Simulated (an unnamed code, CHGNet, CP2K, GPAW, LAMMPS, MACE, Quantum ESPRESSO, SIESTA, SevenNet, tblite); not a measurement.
# SIESTA runs on glassy 54P2O5-23K2O-23MgO (mol %) (64 atoms), part 2 of 2

Wanted: SIESTA inputs and outputs for glassy 54P2O5-23K2O-23MgO (mol %) (64 atoms), checked against a plane-wave reference.

Program: SIESTA 5.4.2; the method stands at each step. Banners, paths, timers and routine set-up lines are dropped from the logs unmarked, and long logs keep their key lines alone; longer cuts are marked. The potentials were converted by us to PSML.

So far. Step 3 (PBE, TZP, shift 0.01 Ry, mesh 500 Ry): Against the first run (23 %), the force difference from the reference is 17 %, with 1025 basis functions against 796: the larger basis brings the forces nearer. Step 3 (PBE, TZP, shift 0.01 Ry, mesh 500 Ry): The run ends at a pressure of 4.81 GPa, with forces up to 6.9 eV/Å.

## Step 4: PBE, DZP, shift 0.001 Ry, mesh 500 Ry

Method: Kohn-Sham DFT, PBE, PseudoDojo 0.4.1 norm-conserving pseudopotentials (converted to PSML), numerical atomic orbitals (DZP), diagonalisation.

File input.fdf:

```
SystemLabel cell
NumberOfAtoms 64
NumberOfSpecies 4
%block ChemicalSpeciesLabel
  1 15 P
  2 19 K
  3 12 Mg
  4 8 O
%endblock ChemicalSpeciesLabel
LatticeConstant 1.0 Ang
%block LatticeVectors
  9.76442 0.00000 0.00000
  0.00000 9.76442 0.00000
  0.00000 0.00000 9.76442
%endblock LatticeVectors
PAO.BasisSize DZP
PAO.EnergyShift 0.001 Ry
XC.Functional GGA
XC.Authors PBE
MeshCutoff 500 Ry
%block kgrid_Monkhorst_Pack
  1 0 0 0.0
  0 1 0 0.0
  0 0 1 0.0
%endblock kgrid_Monkhorst_Pack
SolutionMethod diagon
OccupationFunction FD
ElectronicTemperature 580 K
SCF.Mixer.Method Pulay
SCF.Mixer.Weight 0.15
SCF.Mixer.History 8
SCF.Mix Hamiltonian
MaxSCFIterations 300
SCF.DM.Tolerance 1e-04
SCF.H.Tolerance 1.0e-3 eV
WriteForces T
Write.HirshfeldPop T
Write.VoronoiPop T
Write.DM F
Write.H F
XML.Write F
AtomicCoordinatesFormat Fractional
%block AtomicCoordinatesAndAtomicSpecies
[... 64 atom lines left out: the same atoms as in the first run ...]
%endblock AtomicCoordinatesAndAtomicSpecies
```

The run is started by

```console
> OMP_NUM_THREADS=1 mpirun -np 4 siesta < input.fdf > output.txt
```

What it wrote:

```text
Version         : 5.4.2
reinit: System Name:
reinit: System Label: cell
initatom: Reading input for the pseudopotentials and atomic orbitals ----------
Species number:   1 Atomic number:   15 Label: P
Species number:   2 Atomic number:   19 Label: K
Species number:   3 Atomic number:   12 Label: Mg
Species number:   4 Atomic number:    8 Label: O
[... lines left out ...]
SCF Convergence by DM+H criterion
[... lines left out ...]
SCF cycle converged after 13 iterations
[... lines left out ...]
   Max    6.139123
[... lines left out ...]
   Max    6.139123    constrained
Stress tensor Voigt[x,y,z,yz,xz,xy] (kbar):      -72.82      -77.76      -72.47        1.35        3.93       -0.19
[... lines left out ...]
siesta: FreeEng =    -30859.543192
[... lines left out ...]
siesta:         Fermi =      -5.170202
[... lines left out ...]
siesta:          74.34643417         57.98614671  kBar
[... lines left out ...]
     2     0.582563    4.417437  P
     3     0.519426    4.480574  P
[...]
15     0.418316    8.581684  K
    16     0.306242    8.693758  K
    17     0.389472    8.610528  K
[...]
21     0.601128    9.398872  Mg
    22     0.613054    9.386946  Mg
    23     0.601498    9.398502  Mg
    24    -0.338595    6.338595  O
    25    -0.325380    6.325380  O
    26    -0.141307    6.141307  O
[...]
--------------------
 Total    -0.000005
Voronoi Atomic Populations:
Atom #   charge [q] valence [e]  Species
[...]
13     0.553540    4.446460  P
    14     0.517921    4.482079  P
[...]
19     0.295059    8.704941  K
    20     0.244624    8.755376  K
    21     0.622806    9.377194  Mg
    22     0.642774    9.357226  Mg
    23     0.617277    9.382723  Mg
[...]
63    -0.318595    6.318595  O
    64    -0.281677    6.281677  O
--------------------
 Total    -0.000005
```

Against the reference:

```
r.m.s. force component                           : 1.462 eV/Å
r.m.s. difference of force components            : 277.8 meV/Å
longest difference of force vectors              : 825.9 meV/Å
force difference over r.m.s. force               : 21.77 %
slope of forces against the reference's          : 1.132
correlation of force components                  : 0.9886
gap (highest filled to lowest empty level) : 3.229 eV
gap difference                                   : -0.3119 eV
pressure                                         : 7.435 GPa
pressure difference                              : 3.243 GPa
```

Against the first run (23 %), the force difference from the reference is 22 %.

The run ends at a pressure of 7.43 GPa, with forces up to 6.7 eV/Å.

## Step 5: The ladder

Differences are against the plane-wave reference, forces as r.m.s. over components; share is that over the reference's r.m.s. force, slope the least-squares factor from reference forces to these. Total energies of different programs have different zeros and aren't compared.

```tsv
run	Δ force, r.m.s. (meV/Å)	share (%)	slope	Δ pressure (GPa)	Δ gap (eV)	cores
reference	-	-	-	-	-	2
SIESTA PBE, DZP, shift 0.01 Ry, mesh 500 Ry	287	22.5	1.163	1.76	-0.399	2
SIESTA PBE, TZP, shift 0.01 Ry, mesh 500 Ry	217	17.0	1.124	0.623	-0.408	2
SIESTA PBE, DZP, shift 0.001 Ry, mesh 500 Ry	278	21.8	1.132	3.24	-0.312	4
```

Symmetry, cutoffs, thresholds, outputs and thread counts weren't matched or tuned between programs.

Mean charges by element (e), by run and scheme:

```tsv
run	scheme	P	K	Mg	O
SIESTA PBE, DZP, shift 0.01 Ry, mesh 500 Ry	Hirshfeld	+0.43	+0.30	+0.55	-0.23
SIESTA PBE, TZP, shift 0.01 Ry, mesh 500 Ry	Hirshfeld	+0.44	+0.31	+0.56	-0.24
SIESTA PBE, DZP, shift 0.001 Ry, mesh 500 Ry	Hirshfeld	+0.49	+0.35	+0.61	-0.26
```

## Step 6: What came out

* nearest in forces: SIESTA PBE, TZP, shift 0.01 Ry, mesh 500 Ry, 17 %

The PBE runs in local orbitals differ by 17 % (SIESTA PBE, TZP, shift 0.01 Ry, mesh 500 Ry) to 23 % (SIESTA PBE, DZP, shift 0.01 Ry, mesh 500 Ry); basis, grid and potentials can all enter. SIESTA PBE, DZP, shift 0.01 Ry, mesh 500 Ry stiffens the forces by a factor of 1.16 while following their directions (correlation 0.991); the slopes of the 3 SIESTA runs lie between 1.12 and 1.16. At the same functional, gaps differ from the reference's 3.54 eV by between -0.41 and -0.31 eV. In pressure, SIESTA PBE, DZP, shift 0.001 Ry, mesh 500 Ry misses by +3.2 GPa, at the same functional. Charges hang on program or settings: among these rows the mean for P runs from +0.43 to +0.49 e. The potentials hold different valence shells: 376 electrons in the reference, 400 in SIESTA; this bears on differences. The reference's pressure holds the uncorrected Pulay stress of its 60 Ry basis, so small pressure differences, and their order, may be the reference's own error. The quench rate of 6 K/ps is many orders above laboratory rates, so the cell is likely richer in defects and strain than a real sample. The network of bonds at the start is that of the classical potential that made the cell, and needn't be the one that DFT or experiment would give. The reference's pressure of 4.2 GPa belongs to a cell and atoms that aren't relaxed at this level. The electronic-structure runs sample only Γ, in a cell whose shortest periodic width is 10 Å.

[Also dropped from logs without a mark: logging warnings of Python, and SIESTA's first energy breakdown and zero terms.]

[Logs are printed without paths, hosts, clocks, repeated set-up lines and the standing remarks that a program may print on its own settings, such as how far it seeks lower states.]

[Hosts, paths, dates, database ids (printed as entryN), source tags and the programs' standing remarks are cut or masked in the printed files.]

[This study's Quantum ESPRESSO runs used version 7.5.]
